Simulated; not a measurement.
# Au-Zn-Zn-Au stack of (100) layers: electron–phonon coupling and resistivity, part 3 of 3

Wanted: the electron–phonon coupling λ, α²F(ω) and the phonon-limited resistivity of Au-Zn-Zn-Au stack of (100) layers, on meshes from cheap to dear.

DFT PBEsol, scalar-relativistic, plane waves, PAW; PAW set soft_1.

So far. Step 4 (Phonons: q 2×2×1, k 6×6×1): Among the solved wavevectors the lowest mode, translations apart, is 20 cm⁻¹, so these are real on this k mesh. Step 5 (Coupling and resistivity: q 2×2×1, k 6×6×1, scattering …): The run stops because a mode is imaginary on the scattering mesh, where no scattering rate is defined; denser k meshes, other smearings and, between solved wavevectors, finer q meshes show whether the instability is real.

**6. Coupling and resistivity: q 3×3×1, k 9×9×1, scattering 12×12×1**

The next rung changes the q mesh, which sets the reach of the force constants and couplings; the k mesh of the density and its response.

Contents of input.yaml:

```yaml
crystal:
  lattice:
    - [2.7514275254, 0.0, 0.0]
    - [0.0, 2.7514275254, 0.0]
    - [0.0, 0.0, 35.5773943932]
  atoms:
    - { symbol: Au, position: [0.0, 0.0, 0.1578480142] }
    - { symbol: Zn, position: [0.5, 0.5, 0.2111757573] }
    - { symbol: Zn, position: [0.0, 0.0, 0.2635273594] }
    - { symbol: Au, position: [0.5, 0.5, 0.3168551025] }
  periodic: [true, true, false]
kpoints:
  mp_grid: { grid: [9, 9, 1] }
hamiltonian:
  xc: pbesol
  pseudopotentials: { kind: paw, paw: { folder: soft_1 }, xc_functional: pbe }
scf:
  occupations: { method: methfessel_paxton, width: 0.2 }
output:
  eigenvalues: true
phonons:
  method: dfpt
  qmesh: [3, 3, 1]
  temperatures: { t_max: 1000, t_step: 50 }
  qpath:
    path: [[0.0, 0.0, 0.0], [0.0, 0.5, 0.0], [0.5, 0.5, 0.0], [0.0, 0.0, 0.0]]
    npoints: 10
  electrical_resistivity:
    mesh: [12, 12, 1]
    temperatures: [20.0, 50.0, 77.0, 100.0, 150.0, 200.0, 300.0, 400.0, 600.0, 800.0]
  superconductivity: { mesh: [12, 12, 1] }
```

Started as:

```sh
$ dft run input.yaml --threads 4 --pin off --max-ram 12288MiB --backend cpu --events-out ev --progress --plain --runs-dir out
```

Numbers of over 12 decimals in the logs are rounded to 6 here.

The log of the run:

```text
[...]
Crystal: 4 atoms, lattice volume = 269.333 Å³
Basis set: ecut = 420 eV, 5363 PW (Γ), exchange–correlation on 40×40×480 points (8 copies of the dense FFT grid, shifted against one another)
Bands: 38, of which v1, the nominal top of the filled ones, is band 31 counted from 1 (30 counted from 0)
Symmetry: 16 space group operations
k-points: 15 of 81 (irreducible under 8 space group operations)
[...]
SCF iter   1: F=—  HF=-32580.065656 eV  |F-HF|=—  |Δ(HF+E_count)|=         —  Δρ=3.53e-2  dr2=3.39e0  ethr=3.10e-3  ⟨swp⟩=15.9  Hψ=4690  notcnv=0
[...]
SCF iter  13: F=-32579.069263 eV  HF=-32579.069263 eV  |F-HF|=2.26e-10  |Δ(HF+E_count)|=  3.86e-10  S|Δr|=    0.00e0  Δρ=5.24e-8  dr2=8.09e-12  ethr=1.00e-12  ⟨swp⟩=24.1  Hψ=5914  notcnv=0
SCF 1 converged in 13 iterations: F = -32579.069263 eV  dr2 = 8.09e-12
[...]
k-points: 15 of 81
SCF iter   1: F=—  HF=-32580.065656 eV  |F-HF|=—  |Δ(HF+E_count)|=         —  Δρ=3.53e-2  dr2=3.39e0  ethr=3.10e-3  ⟨swp⟩=15.9  Hψ=4690  notcnv=0
[...]
SCF iter  13: F=-32579.069263 eV  HF=-32579.069263 eV  |F-HF|=2.29e-10  |Δ(HF+E_count)|=  3.82e-10  S|Δr|=    0.00e0  Δρ=5.23e-8  dr2=8.11e-12  ethr=1.00e-12  ⟨swp⟩=4.0  Hψ=2469  notcnv=0
SCF 2 converged in 13 iterations: F = -32579.069263 eV  dr2 = 8.11e-12
[...]
SCF converged after 13 iterations
[...]
Free energy (F): -32579.069263 eV
[...]
Internal energy: -32579.064820 eV  (E = F + TS)
E sigma→0 (E₀):  -32579.068152 eV
Entropy (-TS):   -0.004443 eV (-1.111 meV/atom)
Fermi energy:    -4.953372 eV
[...]
--- Band table (eV; the first three rows and the last of 15) ---
  k-point 0: bands = [... 27 lower, -8.1005, -8.1005, -7.2989, -7.2985, -6.4358, -4.5588, -0.3069 (-0.3167°), -0.0765 (-0.1152°), ... 3 higher]
  k-point 1: bands = [... 27 lower, -8.1047, -8.0763, -7.4850, -7.4827, -5.9329, -3.9902, -0.0941 (-0.1022°), 0.1742 (0.1345°), ... 3 higher]
  k-point 2: bands = [... 27 lower, -8.0315, -8.0164, -7.9182, -7.9142, -4.9643, -2.7174, -1.4405, 0.6087 (0.6020°), ... 3 higher]
  k-point 14: bands = [... 27 lower, -6.5149, -5.7018, -4.3858, -3.2778, -2.2230, -1.6704, -1.4864, -0.4860, ... 3 higher]
  ° read free of the cell's end (the report's vacuum.weakly_bound_levels)
[...]
ASR residual: 2.391e-5 → 0.000e0 eV/Å²; symmetrization residual: 2.773e-7 eV/Å²
[...]
ASR residual per site (eV/Å²): 1.16e-5 2.39e-5 2.39e-5 1.15e-5
[...]
--- Phonons (arbitrary-q DFPT): 3 irreducible q on the 3×3×1 mesh ---
[...]
interpolated dispersion: 31 rows × 12 modes
[...]
zero-point energy: 0.080887 eV/cell   skipped modes (ω ≤ 0): 3   left out of the sums: 4.34e-4 of the cell's modes: C_V's classical limit lies that fraction below 3 k_B per atom; for a crystal, a wire or a layer, F and S can be off by more, and a phonons.interpolated_qmesh denser along its periods is the remedy for the sampling
--- Electrical resistivity: potentials and phonons of a 3×3×1 supercell ---
  scattering by harmonic phonons alone, with no dipole-dipole term; scattering by other electrons, impurities, surfaces and spin disorder is left out, and so is spin–orbit coupling
  the resistivity is that of a variational response, whose dependence on the energy is improved iteratively
  tensors lie in the sheet's plane, the Hall coefficient along its normal; that, the resistivity and the plasma energy are of the whole cell, vacuum included; the cell is 35.577 Å high
  at the Fermi level of each mesh (of a tensor half of its trace):
           mesh   spin    states/(eV spin)  plasma energy (eV)         λ      λ_tr    ħω_log (meV)
        12×12×1                     0.5612              4.8726    0.3222    0.2615           8.977
          6×6×1                     0.5168              4.4918    0.2835    0.2482           9.103
          3×3×1                     0.3065              3.5609    0.1817    0.1868          10.654
  resistivity on the deck's mesh, µΩ·cm:
     T (K)       trace/2  mesh converged            xx            yy            zz    lowest order   relaxation time
     20.00     1.3740e-1              no     1.3740e-1     1.3740e-1      0.0000e0       1.8750e-1         1.9508e-1
     50.00      1.1775e0              no      1.1775e0      1.1775e0      0.0000e0        1.3394e0          1.4685e0
     77.00      2.4479e0              no      2.4479e0      2.4479e0      0.0000e0        2.6546e0          3.0394e0
    100.00      3.5423e0              no      3.5423e0      3.5423e0      0.0000e0        3.7823e0          4.4190e0
    150.00      5.8385e0              no      5.8385e0      5.8385e0      0.0000e0        6.1664e0          7.3287e0
    200.00      8.0530e0              no      8.0530e0      8.0530e0      0.0000e0        8.4823e0          1.0134e1
    300.00      1.2376e1              no      1.2376e1      1.2376e1      0.0000e0        1.3018e1          1.5603e1
    400.00      1.6637e1              no      1.6637e1      1.6637e1      0.0000e0        1.7496e1          2.0995e1
    600.00      2.5090e1              no      2.5090e1      2.5090e1      0.0000e0        2.6383e1          3.1699e1
    800.00      3.3519e1              no      3.3519e1      3.3519e1      0.0000e0        3.5266e1          4.2372e1
  sheet resistance at 20 K: 0.3862 Ω
  mean free path at 20 K (of a tensor half of its trace): 2163 nm by what each carries, 1877 by the Fermi surface alone
  Hall coefficient in a weak field at 20 K (along the normal): -1.233e-10 m³/C (how far it moves between the two finest meshes is not known); by each state's relaxation time: -9.042e-11 m³/C; by a constant relaxation time: -5.065e-11 m³/C
  sheet resistance at 50 K: 3.310 Ω
[...]
sheet resistance at 77 K: 6.880 Ω
[...]
sheet resistance at 100 K: 9.957 Ω
[...]
sheet resistance at 150 K: 16.41 Ω
[...]
sheet resistance at 200 K: 22.64 Ω
[...]
sheet resistance at 300 K: 34.78 Ω
[...]
sheet resistance at 400 K: 46.76 Ω
[...]
sheet resistance at 600 K: 70.52 Ω
[...]
sheet resistance at 800 K: 94.21 Ω
[...]
the resistivity times a path that all electrons share, by the Fermi surface of the deck's mesh alone (half of the trace): 2.579e-15 Ω·m²
  not converged in the mesh (λ; λ_tr; the resistivity at 20 K by 15.73 %; the resistivity at 50 K by 11.91 %; the resistivity at 77 K by 11.43 %; the resistivity at 100 K by 11.34 %; the resistivity at 150 K by 11.37 %; the resistivity at 200 K by 11.50 %; the resistivity at 300 K by 11.89 %; the resistivity at 400 K by 12.32 %; the resistivity at 600 K by 13.10 %; the resistivity at 800 K by 13.83 %): between neighb [...]
  vibrations of 9 cells: unjudged by the run; compare a larger repeat
  the changes of the potential over all sites missed a rigid shift's by 0.86 % (the site terms' by 0.02 %)
--- Superconductivity: potentials and phonons of a 3×3×1 supercell ---
           mesh         λ    ħω_log (meV)  μ* declared at (meV)
        12×12×1    0.3222           8.977               12.652
          6×6×1    0.2835           9.103               12.546
          3×3×1    0.1817          10.654               13.934
  λ by the species' shares of the modes' patterns: Au 0.1919, Zn 0.1303
  with the Fermi level up to 23.9 meV (the hardest mode) off, states and modes as they are: density of states 0.5585 to 0.5644 /eV of one spin and cell, λ 0.3222 to 0.3225
  transition temperature on the deck's mesh (K), isotropic and anisotropic, restricted to the Fermi surface (FSR) and over the full bandwidth (FBW), and the last with the density of states resolved in a narrower window:
        μ*   McMillan   Allen–Dynes      iso. FSR      iso. FBW    aniso. FSR    aniso. FBW  narrow window
      0.08      0.199         0.201         0.167         0.167         0.211         0.211          0.211
      0.10      0.097         0.098    none_found    none_found         0.110         0.110          0.110
      0.12      0.039         0.039    none_found    none_found    none_found    none_found     none_found
      0.13      0.022         0.022    none_found    none_found    none_found    none_found     none_found
      0.14      0.012         0.012    none_found    none_found    none_found    none_found     none_found
      0.16      0.002         0.002    none_found    none_found    none_found    none_found     none_found
      0.20      0.000         0.000    none_found    none_found    none_found    none_found     none_found
  none_found: no transition down to 0.1 K
  isotope coefficients −∂ln Tc/∂ln M under μ* = 0.13, the force constants as they are, of the isotropic transitions restricted to the Fermi surface and over the full bandwidth: Au - and -, Zn - and -
  gaps at the Fermi level over the full bandwidth under μ* = 0.1, 0.027 K: 0.008 to 0.026 meV
  not converged in the mesh (λ): between neighbouring meshes, the two finest first, λ moves by 12.02 % and 35.90 % and the anisotropic transition temperature over the full bandwidth at μ* = 0.13 by nothing (neither mesh has one) and nothing (neither mesh has one); converged means that the two finest part by at most 2.00 % and 5.00 %
  vibrations of 9 cells: unjudged by the run; compare a larger repeat
[...]
```

The job ended after 11 min (4 threads of Arm Neoverse V1, shared host; peak memory 3.7 GiB).

This step gave:

| Item | Value |
| --- | --- |
| zero point energy | 0.08089 eV/cell |
| share of imaginary modes in the plain interpolation between solved wavevectors | 0 |
| highest frequency, solved or plainly interpolated | 192.8 cm⁻¹ |
| cell height | 35.58 Å |
| sheet resistance 300K | 34.78 Ω/square, mean in the plane |
| resistivity at 300 K | 12.38 μΩ cm, mean of the axes, of the whole cell with its vacuum |
| coupling constant λ | 0.3222 |
| density of states at the Fermi level | 0.5612 states/eV a spin and cell |
| log mean phonon energy ħω_log | 8.977 meV |
| transport coupling constant λ_tr | 0.2615, 0.2615, 0 (xx, yy, zz) |
| Drude plasma energy | 4.873, 4.873, 0 eV (xx, yy, zz), of the whole cell with its vacuum |
| second-moment phonon energy ħω₂ | 12.65 meV |

Of the whole cell with its vacuum, so only the sheet resistance is a property of the layer; the means are those of the plane. Resistivity, by row:

```csv
T (K),ρ_xx (μΩ cm),ρ_yy,ρ_zz,"ρ by Ziman's lowest order, mean","ρ by relaxation times, mean",within 2 % of the coarser mesh
20,0.1374,0.1374,-,0.1875,0.1951,no
50,1.177,1.177,-,1.339,1.469,no
77,2.448,2.448,-,2.655,3.039,no
100,3.542,3.542,-,3.782,4.419,no
150,5.839,5.839,-,6.166,7.329,no
200,8.053,8.053,-,8.482,10.13,no
300,12.38,12.38,-,13.02,15.6,no
400,16.64,16.64,-,17.5,21,no
600,25.09,25.09,-,26.38,31.7,no
800,33.52,33.52,-,35.27,42.37,no
```

The self-energy step met imaginary modes, so this run fell back to plain Fourier phonons and is not comparable with runs that kept it. By its own test the run is not converged in the mesh. λ = 0.322 and 34.8 Ω per square at 300 K. The run's own test puts 12 % between its two finest meshes on the component of the resistivity at 300 K that moves most, so it is not converged. By the run's own test λ moves by 12 % between its two finest scattering meshes.

**7. Coupling and resistivity: scattering mesh 20×20×1**

The next rung changes the scattering mesh, which samples the Fermi surface.

Changes to input.yaml since step 6:

```diff
@@ -28,4 +28,4 @@
   electrical_resistivity:
-    mesh: [12, 12, 1]
+    mesh: [20, 20, 1]
     temperatures: [20.0, 50.0, 77.0, 100.0, 150.0, 200.0, 300.0, 400.0, 600.0, 800.0]
-  superconductivity: { mesh: [12, 12, 1] }
+  superconductivity: { mesh: [20, 20, 1] }
```

The log of the run:

```text
[...]
Crystal: 4 atoms, lattice volume = 269.333 Å³
Basis set: ecut = 420 eV, 5363 PW (Γ), exchange–correlation on 40×40×480 points (8 copies of the dense FFT grid, shifted against one another)
Bands: 38, of which v1, the nominal top of the filled ones, is band 31 counted from 1 (30 counted from 0)
Symmetry: 16 space group operations
k-points: 15 of 81 (irreducible under 8 space group operations)
[...]
0.14      0.009         0.009    none_found    none_found    none_found    none_found     none_found
      0.16      0.002         0.002    none_found    none_found    none_found    none_found     none_found
      0.20      0.000         0.000    none_found    none_found    none_found    none_found     none_found
  none_found: no transition down to 0.1 K
[...]
vibrations of 9 cells: unjudged by the run; compare a larger repeat
[...]
[key lines of the parts left out:]
SCF converged after 13 iterations
Free energy (F): -32579.069263 eV
Fermi energy:    -4.953372 eV
```

Run time: 11 min. Hardware: 4 threads; peak memory 3.8 GiB; 39 min of CPU time.

This step gave:

| Item | Value |
| --- | --- |
| sheet resistance 300K | 35.46 Ω/square, mean in the plane |
| resistivity at 300 K | 12.62 μΩ cm, mean of the axes, of the whole cell with its vacuum |
| coupling constant λ | 0.317 |
| log mean phonon energy ħω_log | 9.116 meV |
| transport coupling constant λ_tr | 0.2607, 0.2607, 0 (xx, yy, zz) |
| Drude plasma energy | 4.816, 4.816, 0 eV (xx, yy, zz), of the whole cell with its vacuum |
| second-moment phonon energy ħω₂ | 12.82 meV |

The self-energy step met imaginary modes, so this run fell back to plain Fourier phonons and is not comparable with runs that kept it. By its own test the run is not converged in the mesh. λ = 0.317 and 35.5 Ω per square at 300 K, against 0.322 and 34.8 in the run with q 3×3×1, k 9×9×1, scattering 12×12×1 (-1.6 % and +2.0 %).

**8. Coupling and resistivity: q 3×3×1, k 9×9×1, scattering 16×16×1**

The next rung changes the scattering mesh, which samples the Fermi surface.

Changes to input.yaml since step 7:

```diff
@@ -28,4 +28,4 @@
   electrical_resistivity:
-    mesh: [20, 20, 1]
+    mesh: [16, 16, 1]
     temperatures: [20.0, 50.0, 77.0, 100.0, 150.0, 200.0, 300.0, 400.0, 600.0, 800.0]
-  superconductivity: { mesh: [20, 20, 1] }
+  superconductivity: { mesh: [16, 16, 1] }
```

The log of the run:

```text
[...]
Crystal: 4 atoms, lattice volume = 269.333 Å³
Basis set: ecut = 420 eV, 5363 PW (Γ), exchange–correlation on 40×40×480 points (8 copies of the dense FFT grid, shifted against one another)
Bands: 38, of which v1, the nominal top of the filled ones, is band 31 counted from 1 (30 counted from 0)
Symmetry: 16 space group operations
[...]
none_found: no transition down to 0.1 K
[...]
converged in the mesh: between neighbouring meshes, the two finest first, λ moves by 0.58 % and 14.06 % and the anisotropic transition temperature over the full bandwidth at μ* = 0.13 by nothing (neither mesh has one) and (not known); converged means that the two finest part by at most 2.00 % and 5.00 %
  vibrations of 9 cells: unjudged by the run; compare a larger repeat
[...]
[key lines of the parts left out:]
SCF converged after 13 iterations
Free energy (F): -32579.069263 eV
Fermi energy:    -4.953372 eV
```

The job ended after 11 min (4 threads; peak memory 3.8 GiB; 40 min of CPU time).

Numbers from this step:

* sheet resistance 300K: 40.46 Ω/square, mean in the plane
* resistivity at 300 K: 14.39 μΩ cm, mean of the axes, of the whole cell with its vacuum
* coupling constant λ: 0.3183
* density of states at the Fermi level: 0.5642 states/eV a spin and cell
* log mean phonon energy ħω_log: 9.139 meV
* transport coupling constant λ_tr: 0.261, 0.261, 0 (xx, yy, zz)
* Drude plasma energy: 4.521, 4.521, 0 eV (xx, yy, zz), of the whole cell with its vacuum
* second-moment phonon energy ħω₂: 12.81 meV

The self-energy step met imaginary modes, so this run fell back to plain Fourier phonons and is not comparable with runs that kept it. By its own test the run is not converged in the mesh. λ = 0.318 and 40.5 Ω per square at 300 K, against 0.322 and 34.8 in the run with q 3×3×1, k 9×9×1, scattering 12×12×1 (-1.2 % and +16.3 %). The run's own test puts 12 % between its two finest meshes on the component of the resistivity at 300 K that moves most.

**9. All levels side by side**

Times are for 4 threads of Arm Neoverse V1, shared host. The series side by side:

```csv
no.,run,"sheet resistance 300K (Ω/square, mean in the plane)",coupling constant λ,log mean phonon energy ħω_log (meV),time,memory (GiB)
1,"q 3×3×1, k 9×9×1, scattering 12×12×1",34.78,0.3222,8.977,11 min,3.7
2,"q 3×3×1, k 9×9×1, scattering 20×20×1",35.46,0.317,9.116,11 min,3.8
3,"q 3×3×1, k 9×9×1, scattering 16×16×1",40.46,0.3183,9.139,11 min,3.8
```

The Eliashberg function α²F, α²F has structure finer than the step of the table below, so its rows give means over 0.5 meV, whole bins alone (the curve runs from 0.093 to 23.8 meV). Peaks (meV: height): q 3×3×1, k 9×9×1, scattering 12×12×1 6.82: 0.154, 14.28: 0.191, 19.89: 0.143, 21.94: 0.228, 22.50: 0.254; q 3×3×1, k 9×9×1, scattering 20×20×1 6.63: 0.171, 14.28: 0.187, 19.89: 0.127, 22.50: 0.266; q 3×3×1, k 9×9×1, scattering 16×16×1 6.63: 0.159, 14.28: 0.184, 19.89: 0.124, 21.94: 0.229, 22.50: 0.270.

The runs together, line α²F. The Eliashberg function α²F, α²F by phonon energy; means over each step:

```csv
phonon energy (meV),"q 3×3×1, k 9×9×1, scattering 12×12×1","q 3×3×1, k 9×9×1, scattering 20×20×1","q 3×3×1, k 9×9×1, scattering 16×16×1"
0.5,1.8e-4,2.8e-4,1.9e-4
1.0,0.00104,0.00166,0.00139
1.5,0.00348,0.00386,0.00376
2.0,0.00699,0.00688,0.00650
2.5,0.0110,0.0119,0.00909
3.0,0.0156,0.0145,0.0147
3.5,0.0252,0.0176,0.0230
4.0,0.0421,0.0301,0.0327
4.5,0.0636,0.0599,0.0561
5.0,0.0904,0.0967,0.0927
5.5,0.105,0.103,0.104
6.0,0.109,0.103,0.106
6.5,0.131,0.137,0.135
7.0,0.121,0.119,0.120
7.5,0.0900,0.0842,0.0948
8.0,0.0609,0.0622,0.0632
8.5,0.0234,0.0187,0.0181
9.0,0.0199,0.0157,0.0162
9.5,0.0179,0.0167,0.0179
10.0,0.0195,0.0183,0.0185
10.5,0.0253,0.0261,0.0265
11.0,0.0379,0.0426,0.0411
11.5,0.0760,0.0738,0.0747
12.0,0.0796,0.0833,0.0803
12.5,0.0949,0.0938,0.0904
13.0,0.110,0.102,0.116
13.5,0.126,0.127,0.132
14.0,0.149,0.160,0.145
14.5,0.167,0.162,0.154
15.0,0.0975,0.0925,0.0946
15.5,0.0687,0.0694,0.0761
16.0,0.0469,0.0496,0.0535
16.5,0.0471,0.0491,0.0516
17.0,0.0471,0.0483,0.0468
17.5,0.0438,0.0422,0.0396
18.0,0.0398,0.0360,0.0356
18.5,0.0611,0.0603,0.0560
19.0,0.0854,0.0866,0.0849
19.5,0.0958,0.0967,0.0918
20.0,0.103,0.0989,0.0982
20.5,0.0834,0.0881,0.0923
21.0,0.0874,0.0898,0.0897
21.5,0.133,0.126,0.127
22.0,0.205,0.202,0.203
22.5,0.220,0.233,0.235
23.0,0.149,0.160,0.172
23.5,0.0720,0.0785,0.0734
```

**10. Summary of results**

| Item | Value |
| --- | --- |
| run | PBEsol, q 3×3×1, k 9×9×1, scattering 16×16×1 |
| coupling constant λ | 0.318 |
| log mean phonon energy ħω_log | 9.14 meV |
| states at the Fermi level | 0.564 states/eV/spin/cell |
| sheet resistance at 300 K | 40.5 Ω per square |
| change between its two finest scattering meshes | λ 1 %, resistivity at 300 K 12 % |
| time of that run | 11 min |

**Reading.** On the last rung that gave a resistivity at the base settings (q 3×3×1, k 9×9×1, scattering 16×16×1), Au-Zn-Zn-Au stack of (100) layers has λ = 0.32 and a phonon-limited sheet resistance of 40.5 Ω per square at 300 K. Across the runs of step 9 the sheet resistance 300K runs from 34.8 Ω/square, mean in the plane (q 3×3×1, k 9×9×1, scattering 12×12×1) to 40.5 Ω/square, mean in the plane (q 3×3×1, k 9×9×1, scattering 16×16×1). The coupling is weak (λ = 0.32), so phonons raise the electrons' mass at the Fermi surface by about 32 %. Values of ρ(T) under 50 K rest on the softest modes, mostly interpolated ones, and are the least sure of the table. The high-temperature form ρ = 2π k_B T λ_tr/(ħ ε₀ ω_p²) gives 15.4 μΩ cm along x at 300 K, against 14.4 from the Boltzmann equation. By their share in the modes' patterns, Au atoms take 59 % of λ. The three lowest branches give 45 % of λ. By the run's own test, which takes the component that moves most, the resistivity at 300 K moves by 12 % between its two finest scattering meshes, so it is not converged. In the run quoted no mode is imaginary at the wavevectors of the 3×3×1 mesh; another run of the session found or stopped at an imaginary mode. A coarser run stopped at an imaginary mode, so the soft modes hang on the meshes. Only scattering by harmonic phonons counts; impurities, grain boundaries and thermal expansion are left out. The resistivity belongs to the whole cell, vacuum included; the sheet resistance is the quantity that does not depend on the vacuum. Spin–orbit coupling, left out here, matters for Au. The PAW files were made for PBE; under other functionals the run regenerates their frozen core. The c of the given cell is the typed one; the program laid its own vacuum and ran the layer in a cell 35.6 Å high. The structure was built by hand as an ordered model, and its stability against other phases was not tested.

[Logs are printed without paths, hosts, clocks, repeated set-up lines and the standing remarks that a program may print on its own settings, such as how far it seeks lower states.]

[Hosts, paths, dates, database ids (printed as entryN), source tags and the programs' standing remarks are cut or masked in the printed files.]
